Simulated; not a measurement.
# Simulated STM of Co monolayer on Au(100), started ferromagnetic, part 2 of 3

Wanted: filled- and empty-state images of Co monolayer on Au(100), started ferromagnetic.

Plane-wave DFT, PBE, built-in PAW (the session's first sound run).

So far, work function, upper face (eV): step 2 (relaxation) 4.21.

**3. Images and spectra**

This step: plane-wave DFT, PBE, built-in PAW; Tersoff-Hamann images.

In the Tersoff-Hamann model the current follows the density of the states between the Fermi level and the bias, at the tip's place. That density is a faint tail, so the mesh is dense, empty bands are added and converged tightly, and narrow windows give the spectrum.

Input file input.yaml:

```yaml
crystal:
  lattice:
    - [4.08, 0.0, 0.0]
    - [0.0, 4.08, 0.0]
    - [0.0, 0.0, 25.07]
  atoms:
    - { symbol: Au, position: [0.0, 0.0, 0.3390506582] }
    - { symbol: Au, position: [0.5, 0.5, 0.3390506582] }
    - { symbol: Au, position: [0.0, 0.5, 0.4204228161] }
    - { symbol: Au, position: [0.5, 0.0, 0.4204228161] }
    - { symbol: Au, position: [0.0, 0.0, 0.5059636573] }
    - { symbol: Au, position: [0.5, 0.5, 0.5059636573] }
    - { symbol: Au, position: [0.0, 0.5, 0.5928142172] }
    - { symbol: Au, position: [0.5, 0.0, 0.5928142172] }
    - { symbol: Co, position: [0.0, 0.0, 0.6602538988], spin: 3.0 }
    - { symbol: Co, position: [0.5, 0.5, 0.6602538988], spin: 3.0 }
magnetization:
  spin_polarized: true
kpoints:
  mp_grid: { grid: [14, 14, 1] }
hamiltonian:
  xc: pbe
scf:
  occupations: { method: fermi_dirac, width: 0.05 }
  convergence: { dr2_threshold: 1.0e-09 }
  n_extra_bands: 22
efield:
  axis: 3
  dipole_correction: true
  ramp_position: 0.97
  ramp_width: 0.06
output:
  band_densities:
    - { e_range: [-0.2, 0] }
    - { e_range: [-0.7, 0] }
    - { e_range: [-1.5, 0] }
    - { e_range: [0, 0.2] }
    - { e_range: [0, 0.7] }
    - { e_range: [0, 1.5] }
    - { e_range: [-2.0, -1.8] }
    - { e_range: [-1.8, -1.6] }
    - { e_range: [-1.6, -1.4] }
    - { e_range: [-1.4, -1.2] }
    - { e_range: [-1.2, -1.0] }
    - { e_range: [-1.0, -0.8] }
    - { e_range: [-0.8, -0.6] }
    - { e_range: [-0.6, -0.4] }
    - { e_range: [-0.4, -0.2] }
    - { e_range: [0.2, 0.4] }
    - { e_range: [0.4, 0.6] }
    - { e_range: [0.6, 0.8] }
    - { e_range: [0.8, 1.0] }
    - { e_range: [1.0, 1.2] }
    - { e_range: [1.2, 1.4] }
    - { e_range: [1.4, 1.6] }
    - { e_range: [1.6, 1.8] }
    - { e_range: [1.8, 2.0] }
  band_residual_tolerance: 0.0001
  dos: { projected: true, e_range: [-5, 4] }
  write_potential: true
  write_density: true
  volumetric_format: npy
```

The run is started by

```
> dft run input.yaml --threads 4 --pin off --max-ram 6144MiB --backend cpu --events-out ev --progress --plain --runs-dir out
```

Numbers of over 12 decimals in the logs are rounded to 6 here.

Output:

```text
Warning: the band count 115 (scf.n_extra_bands) hosts the net moment |M| = 6.0000 μB (N_el = 186) but caps the reachable moment at 2·n_bands − N_el = 44.0000 μB, below the 116 bands that the automatic rule leaves for it — a moment growing past the seed, or the majority channel's smearing tail, pins there with fewer empty majority states than that count leaves; raise or omit scf.n_extra_bands unless the cap is intended
[...]
Crystal: 10 atoms, lattice volume = 417.325 Å³
Basis set: ecut = 420 eV, 8155 PW (Γ)
Bands: 115, of which v1, the nominal top of the filled ones, is band 93 counted from 1 (92 counted from 0)
Symmetry: 16 space group operations
k-points: 36 of 196
[...]
Starting moments: Σ|m| = 6 μB on 2 of 10 sites
[...]
SCF iter   1: F=—  HF=-115443.145141 eV  |F-HF|=—  |Δ(HF+E_count)|=         —  Δρ=5.33e-2 (↑2.66e-2 ↓5.33e-2)  dr2=3.65e1  dr2_m=3.50e0  M=3.678 μB ∫|m|=4.013 μB  β_m=0.77  ethr=3.10e-3  p=-0.000 e·Å  D=-1.37e-6 V/Å  ΔV_dip=0.00 eV  dr2_dipole=6.18e0  V_vac-E_F(+/−)=4.61/4.61 eV  ⟨swp⟩=7.5  Hψ=34119  notcnv=0  defer=177
[...]
SCF iter  18: F=-115442.504732 eV  HF=-115442.504732 eV  |F-HF|=1.60e-10  |Δ(HF+E_count)|=  5.82e-11  Δρ=6.19e-8 (↑3.32e-8 ↓6.19e-8)  dr2=3.57e-11  dr2_m=3.74e-12  M=3.860 μB ∫|m|=4.436 μB  ethr=1.00e-12  p=0.047 e·Å  D=2.02e-2 V/Å  ΔV_dip=-0.51 eV  dr2_dipole=6.74e-12  V_vac-E_F(+/−)=4.53/5.04 eV  ⟨swp⟩=17.5  Hψ=39676  notcnv=0
SCF 1 converged in 18 iterations: F = -115442.504732 eV  dr2 = 3.57e-11
[...]
Symmetry: 8 space group operations
[...]
SCF iter   1: F=—  HF=-115442.504732 eV  |F-HF|=—  |Δ(HF+E_count)|=         —  Δρ=6.24e-8 (↑3.54e-8 ↓6.24e-8)  dr2=3.78e-11  dr2_m=3.77e-12  M=3.860 μB ∫|m|=4.436 μB  ethr=1.00e-12  p=0.047 e·Å  D=2.02e-2 V/Å  ΔV_dip=-0.51 eV  dr2_dipole=6.60e-12  V_vac-E_F(+/−)=4.53/5.04 eV  ⟨swp⟩=1.0  Hψ=31248  notcnv=0
efield: sawtooth ramp at fractional position 0.9700 (kept from the solve that this one continues, or follows in the run), width 0.0600; the density the first Hamiltonian is built on has a dipole p = 0.047 e·Å; the dipole correction subtracts the counter field D = 2.02e-2 V/Å, which shifts the + side's vacuum level by -0.51 eV against the − side's; the planar-averaged density in the ramp window peaks in size at 1.1e-5 e/Å³
[...]
SCF iter   2: F=—  HF=-115442.504732 eV  |F-HF|=—  |Δ(HF+E_count)|=  6.11e-10  Δρ=1.16e-6 (↑1.66e-7 ↓1.16e-6)  dr2=3.59e-8  dr2_m=1.14e-9  M=3.860 μB ∫|m|=4.436 μB  β_m=0.30  ethr=1.00e-12  p=0.047 e·Å  D=2.02e-2 V/Å  ΔV_dip=-0.51 eV  dr2_dipole=1.73e-8  V_vac-E_F(+/−)=4.53/5.04 eV  ⟨swp⟩=3.1  Hψ=13017  notcnv=0
[...]
SCF iter   4: F=-115442.504732 eV  HF=-115442.504732 eV  |F-HF|=3.14e-9  |Δ(HF+E_count)|=   2.63e-9  Δρ=3.12e-7 (↑3.12e-7 ↓2.28e-7)  dr2=2.35e-10  dr2_m=2.60e-10  M=3.860 μB ∫|m|=4.436 μB  ethr=1.00e-12  p=0.047 e·Å  D=2.02e-2 V/Å  ΔV_dip=-0.51 eV  dr2_dipole=8.85e-11  V_vac-E_F(+/−)=4.53/5.04 eV  ⟨swp⟩=1.1  Hψ=16119  notcnv=0
SCF 2 converged in 4 iterations: F = -115442.504732 eV  dr2 = 2.35e-10
[...]
WARN: the run takes no state from an SCF along what the orbitals of the run's state read of its open shells (or to have them read: on a GPU, or by another smearing), with 8 of the crystal's symmetry operations given up: the memory left no room for the minimisation of its SCF, so that no field was tried
Symmetry: 4 space group operations
k-points: 64 of 196 (time reversal used)
[...]
SCF iter   4: F=-115442.504732 eV  HF=-115442.504732 eV  |F-HF|=3.07e-9  |Δ(HF+E_count)|=   2.65e-9  Δρ=3.12e-7 (↑3.12e-7 ↓2.28e-7)  dr2=2.29e-10  dr2_m=2.61e-10  M=3.860 μB ∫|m|=4.436 μB  ethr=1.00e-12  p=0.047 e·Å  D=2.02e-2 V/Å  ΔV_dip=-0.51 eV  dr2_dipole=8.72e-11  V_vac-E_F(+/−)=4.53/5.04 eV  ⟨swp⟩=1.1  Hψ=28628  notcnv=0
SCF 3 converged in 4 iterations: F = -115442.504732 eV  dr2 = 2.29e-10
[...]
SCF converged after 18 iterations
Magnetization: 3.8604 μB (94.9302 up, 91.0698 down)
Absolute magnetization: 4.4398 μB (∫|ρ↑−ρ↓|, with the PAW one-centre terms)
[...]
Per-site moments (μB) at R_I (Å): [(-0.00292907, 1.190061), (-0.00292907, 1.190061), (-0.003701, 1.190061), (-0.003701, 1.190061), (-0.010804, 1.190061), (-0.010804, 1.190061), (0.044378, 1.092939), (0.044378, 1.092939), (1.996243, 1.092939), (1.996243, 1.092939)]
Free energy (F): -115442.504732 eV
[...]
Internal energy: -115442.437778 eV  (E = F + TS)
E sigma→0 (E₀):  -115442.471255 eV
Entropy (-TS):   -0.066954 eV (-6.695 meV/atom)
Fermi energy:    4.790937 eV
Dipole field:    D = 0.020198 V/Å  (p = 0.046583 e·Å, saw-weighted, corrected)
Work function:   Φ+ = 4.5314 eV   Φ− = 5.0378 eV
[...]
--- Band table (eV; the first three rows and the last of 72) ---
  k-point 0 ↑: bands = [... 89 lower, 3.2625, 3.2863, 3.3264, 3.6495, 3.6982, 4.9331, 6.2989, 6.6687, ... 18 higher]
  k-point 1 ↑: bands = [... 89 lower, 3.2006, 3.2466, 3.2533, 3.6036, 3.6259, 5.0466, 6.2161, 6.4299, ... 18 higher]
  k-point 2 ↑: bands = [... 89 lower, 3.1931, 3.2268, 3.3865, 3.3990, 3.5653, 5.2887, 5.3345, 6.6898, ... 18 higher]
  k-point 35 ↓: bands = [... 89 lower, 4.7224, 4.9094, 4.9094, 4.9966, 4.9966, 5.0891, 5.0891, 5.2024, ... 18 higher]
--- Band densities, each state counted as filled ---
  window                                       electrons  max residual (eV)  cut levels
  e_range: [-0.2, 0]                 0.204082 + 1.071429             2.7e-6           0
  e_range: [-0.7, 0]                 0.959184 + 4.586735             2.7e-6           0
  e_range: [-1.5, 0]                 2.954082 + 7.841837             2.7e-6           0
  e_range: [0, 0.2]                  0.413265 + 1.591837             3.3e-6           0
  e_range: [0, 0.7]                  1.178571 + 4.448980             4.9e-5           0
  e_range: [0, 1.5]                  2.464286 + 5.959184             4.9e-5           0
  e_range: [-2, -1.8]                3.448980 + 1.714286             2.6e-6           0
  e_range: [-1.8, -1.6]              2.357143 + 0.673469             2.6e-6           0
  e_range: [-1.6, -1.4]              1.943878 + 0.387755             2.1e-6           0
  e_range: [-1.4, -1.2]              0.612245 + 0.596939             2.2e-6           0
  e_range: [-1.2, -1]                0.500000 + 0.943878             2.2e-6           0
  e_range: [-1, -0.8]                0.204082 + 1.168367             2.2e-6           0
  e_range: [-0.8, -0.6]              0.285714 + 0.918367             2.2e-6           0
  e_range: [-0.6, -0.4]              0.377551 + 1.346939             2.4e-6           0
  e_range: [-0.4, -0.2]              0.234694 + 1.617347             2.5e-6           0
  e_range: [0.2, 0.4]                0.275510 + 1.500000             3.1e-6           0
  e_range: [0.4, 0.6]                0.306122 + 1.096939             3.1e-5           0
  e_range: [0.6, 0.8]                0.346939 + 0.423469             4.9e-5           0
  e_range: [0.8, 1]                  0.306122 + 0.408163             3.0e-5           0
  e_range: [1, 1.2]                  0.367347 + 0.387755             1.5e-5           0
  e_range: [1.2, 1.4]                0.244898 + 0.387755             1.6e-5           0
  e_range: [1.4, 1.6]                0.290816 + 0.372449             3.4e-5           0
  e_range: [1.6, 1.8]                0.367347 + 0.306122             2.7e-5           0
  e_range: [1.8, 2]                  0.357143 + 0.285714             7.4e-6           0
```

The job ended after 7 min (4 threads of Arm Neoverse V1, shared host; peak memory 3.8 GiB; 28 min of CPU time).

The column dr2 measures how far the density is from self-consistency, as an energy; F and HF (Harris–Foulkes) agree once it is small.

Numbers from this step:

```
energy at zero smearing        : -115442.4713 eV
total moment                   : 3.860 μB
work function, upper face      : 4.531 eV
work function, lower face      : 5.038 eV
dipole along the normal        : 0.04658 e·Å
decay constant at -0.2 V       : 1.157 Å⁻¹
decay constant at -0.7 V       : 1.163 Å⁻¹
decay constant at -1.5 V       : 1.178 Å⁻¹
decay constant at +0.2 V       : 1.146 Å⁻¹
decay constant at +0.7 V       : 1.076 Å⁻¹
decay constant at +1.5 V       : 1.015 Å⁻¹
step between the vacuum levels : -0.5064 eV
```

Tip height over the top atom over a1 and a2. Constant current at the density 3.370e-05 e/Å^3, sample bias +0.2 V.

Ten even steps from '_' (3.41 Å) to '@' (3.58 Å), each cell a mean:
```
@@@@@@@@%%##**++==--::....__________....::--==++**##%%@@@@@@
@@@@@@%%%%##**++==----::....______....::----==++**##%%%%@@@@
%%%%%%####****++====--::::::......::::::--====++****####%%%%
########****++++======------------------======++++****######
********++++++++==============================++++++++******
================++++++++++++++++++++++++++++++==============
----------======++++******##########******++++======--------
::::::::----====++****####%%%%%%%%%%####****++====----::::::
__......::----==++**####%%%%@@@@@@%%%%####**++==----::......
______..::::--==++**##%%%%@@@@@@@@@@%%%%##**++==--::::..____
______....::--==++**##%%@@@@@@@@@@@@@@%%##**++==--::....____
______....::--==++**##%%@@@@@@@@@@@@@@%%##**++==--::....____
____....::----==++**##%%%%@@@@@@@@@@%%%%##**++==----::....__
....::::::--====++****####%%%%%%%%%%####****++====--::::::..
----------======++++****##############****++++======--------
================++++++++**************++++++++==============
++++++++++++++++==============================++++++++++++++
######******++++======------------------======++++******####
%%%%%%####****++====----::::::::::::::----====++****####%%%%
@@@@%%%%####**++==----::......__......::----==++**####%%%%@@
@@@@@@%%%%##**++==--::::..__________..::::--==++**##%%%%@@@@
@@@@@@@@%%##**++==--::....__________....::--==++**##%%@@@@@@
```
Columns: a1 from 0 to 0.967; rows upwards: a2 from 0 to 0.967.

Tip height over the top atom over a1 and a2. Constant current at the density 1.151e-04 e/Å^3, sample bias +0.7 V.

Values in Å, 12 rows by 16 columns, each cell a mean:
```
3.542 3.537 3.527 3.512 3.496 3.479 3.464 3.455 3.453 3.459 3.470 3.486 3.504 3.520 3.532 3.540
3.529 3.525 3.518 3.508 3.496 3.485 3.475 3.470 3.468 3.472 3.480 3.490 3.501 3.513 3.522 3.528
3.507 3.505 3.503 3.501 3.498 3.495 3.494 3.493 3.493 3.493 3.494 3.496 3.499 3.502 3.504 3.506
3.483 3.485 3.488 3.494 3.500 3.506 3.512 3.515 3.516 3.514 3.509 3.503 3.497 3.491 3.486 3.484
3.461 3.465 3.475 3.488 3.502 3.516 3.527 3.534 3.536 3.531 3.523 3.510 3.496 3.482 3.470 3.462
3.450 3.456 3.469 3.486 3.504 3.521 3.534 3.542 3.544 3.539 3.529 3.513 3.496 3.478 3.462 3.452
3.453 3.459 3.470 3.486 3.504 3.520 3.532 3.540 3.542 3.537 3.527 3.512 3.496 3.479 3.464 3.455
3.468 3.472 3.480 3.490 3.501 3.513 3.522 3.528 3.529 3.525 3.518 3.508 3.496 3.485 3.475 3.470
3.493 3.493 3.494 3.496 3.499 3.502 3.504 3.506 3.507 3.505 3.503 3.501 3.498 3.495 3.494 3.493
3.516 3.514 3.509 3.503 3.497 3.491 3.486 3.484 3.483 3.485 3.488 3.494 3.500 3.506 3.512 3.515
3.536 3.531 3.523 3.510 3.496 3.482 3.470 3.462 3.461 3.465 3.475 3.488 3.502 3.516 3.527 3.534
3.544 3.539 3.529 3.513 3.496 3.478 3.462 3.452 3.450 3.456 3.469 3.486 3.504 3.521 3.534 3.542
```
Columns: a1 from 0 to 0.967; rows upwards: a2 from 0 to 0.967.

Tip height over the top atom over a1 and a2. Constant current at the density 3.245e-04 e/Å^3, sample bias +1.5 V.

Values in Å, 12 rows by 16 columns, each cell a mean:
```
3.532 3.529 3.521 3.510 3.497 3.484 3.473 3.466 3.465 3.469 3.478 3.490 3.503 3.515 3.525 3.531
3.522 3.519 3.514 3.506 3.497 3.489 3.482 3.477 3.476 3.479 3.485 3.493 3.501 3.510 3.517 3.521
3.505 3.504 3.503 3.501 3.499 3.497 3.496 3.495 3.495 3.495 3.496 3.498 3.500 3.502 3.504 3.505
3.487 3.488 3.491 3.496 3.500 3.505 3.509 3.512 3.512 3.511 3.508 3.503 3.498 3.494 3.490 3.488
3.471 3.474 3.481 3.491 3.502 3.513 3.521 3.526 3.527 3.524 3.517 3.508 3.497 3.486 3.477 3.472
3.463 3.467 3.476 3.489 3.503 3.516 3.526 3.533 3.534 3.530 3.522 3.510 3.497 3.483 3.472 3.464
3.465 3.469 3.478 3.490 3.503 3.515 3.525 3.531 3.532 3.529 3.521 3.510 3.497 3.484 3.473 3.466
3.476 3.479 3.485 3.493 3.501 3.510 3.517 3.521 3.522 3.519 3.514 3.506 3.497 3.489 3.482 3.477
3.495 3.495 3.496 3.498 3.500 3.502 3.504 3.505 3.505 3.504 3.503 3.501 3.499 3.497 3.496 3.495
3.512 3.511 3.508 3.503 3.498 3.494 3.490 3.488 3.487 3.488 3.491 3.496 3.500 3.505 3.509 3.512
3.527 3.524 3.517 3.508 3.497 3.486 3.477 3.472 3.471 3.474 3.481 3.491 3.502 3.513 3.521 3.526
3.534 3.530 3.522 3.510 3.497 3.483 3.472 3.464 3.463 3.467 3.476 3.489 3.503 3.516 3.526 3.533
```
Columns: a1 from 0 to 0.967; rows upwards: a2 from 0 to 0.967.

Tip height over the top atom over a1 and a2. Constant current at the density 2.596e-05 e/Å^3, sample bias -0.2 V.

Ten even steps from '_' (3.44 Å) to '@' (3.55 Å), each cell a mean:
```
@@@@@@%%%%##**++==--::....__________....::--==++**##%%%%@@@@
@@@@%%%%####**++==--::::....______....::::--==++**####%%%%@@
%%%%%%####**++++==----::::..........::::----==++++**####%%%%
######****++++====--------::::::::::--------====++++****####
++++++++++++======================================++++++++++
======================++++++++++++++++++====================
------------======++++******************++++======----------
....::::::----==++++****####%%%%%%####****++++==----::::::..
____....::::--==++****##%%%%@@@@@@%%%%##****++==--::::....__
______....::--==++**##%%%%@@@@@@@@@@%%%%##**++==--::....____
________..::--==++**##%%@@@@@@@@@@@@@@%%##**++==--::..______
______....::--==++**##%%%%@@@@@@@@@@%%%%##**++==--::....____
____....::::--==++**####%%%%@@@@@@%%%%####**++==--::::....__
......::::----==++++**####%%%%%%%%%%####**++++==----::::....
::::::--------====++++****##########****++++====--------::::
====================++++++++++++++++++++++==================
++++++++++==========================================++++++++
**********++++======----------------------======++++********
%%%%####****++++==----::::::......::::::----==++++****####%%
@@@@%%%%##****++==--::::....______....::::--==++****##%%%%@@
@@@@@@%%%%##**++==--::....__________....::--==++**##%%%%@@@@
@@@@@@@@%%##**++==--::..______________..::--==++**##%%@@@@@@
```
Columns: a1 from 0 to 0.967; rows upwards: a2 from 0 to 0.967.

Density over a1 and a2. Constant height 3.5 Å over the top atom, sample bias +0.7 V.

Values in units of 1e-4 e/Å³, 12 rows by 16 columns, each cell a mean:
```
1.3 1.2 1.2 1.2 1.1 1.1 1.1 1.1 1.0 1.1 1.1 1.1 1.2 1.2 1.2 1.3
1.2 1.2 1.2 1.2 1.1 1.1 1.1 1.1 1.1 1.1 1.1 1.1 1.2 1.2 1.2 1.2
1.2 1.2 1.2 1.2 1.1 1.1 1.1 1.1 1.1 1.1 1.1 1.1 1.1 1.2 1.2 1.2
1.1 1.1 1.1 1.1 1.2 1.2 1.2 1.2 1.2 1.2 1.2 1.2 1.1 1.1 1.1 1.1
1.1 1.1 1.1 1.1 1.2 1.2 1.2 1.2 1.2 1.2 1.2 1.2 1.1 1.1 1.1 1.1
1.0 1.1 1.1 1.1 1.2 1.2 1.2 1.3 1.3 1.3 1.2 1.2 1.1 1.1 1.1 1.0
1.0 1.1 1.1 1.1 1.2 1.2 1.2 1.3 1.3 1.2 1.2 1.2 1.1 1.1 1.1 1.1
1.1 1.1 1.1 1.1 1.2 1.2 1.2 1.2 1.2 1.2 1.2 1.2 1.1 1.1 1.1 1.1
1.1 1.1 1.1 1.1 1.1 1.2 1.2 1.2 1.2 1.2 1.2 1.2 1.1 1.1 1.1 1.1
1.2 1.2 1.2 1.2 1.1 1.1 1.1 1.1 1.1 1.1 1.1 1.1 1.2 1.2 1.2 1.2
1.2 1.2 1.2 1.2 1.1 1.1 1.1 1.1 1.1 1.1 1.1 1.1 1.2 1.2 1.2 1.2
1.3 1.3 1.2 1.2 1.1 1.1 1.1 1.0 1.0 1.1 1.1 1.1 1.2 1.2 1.2 1.3
```
Columns: a1 from 0 to 0.967; rows upwards: a2 from 0 to 0.967.

(Part 2 of 3 ends here.)

[Logs are printed without paths, hosts, clocks, repeated set-up lines and the standing remarks that a program may print on its own settings, such as how far it seeks lower states.]

[Hosts, paths, dates, database ids (printed as entryN), source tags and the programs' standing remarks are cut or masked in the printed files.]
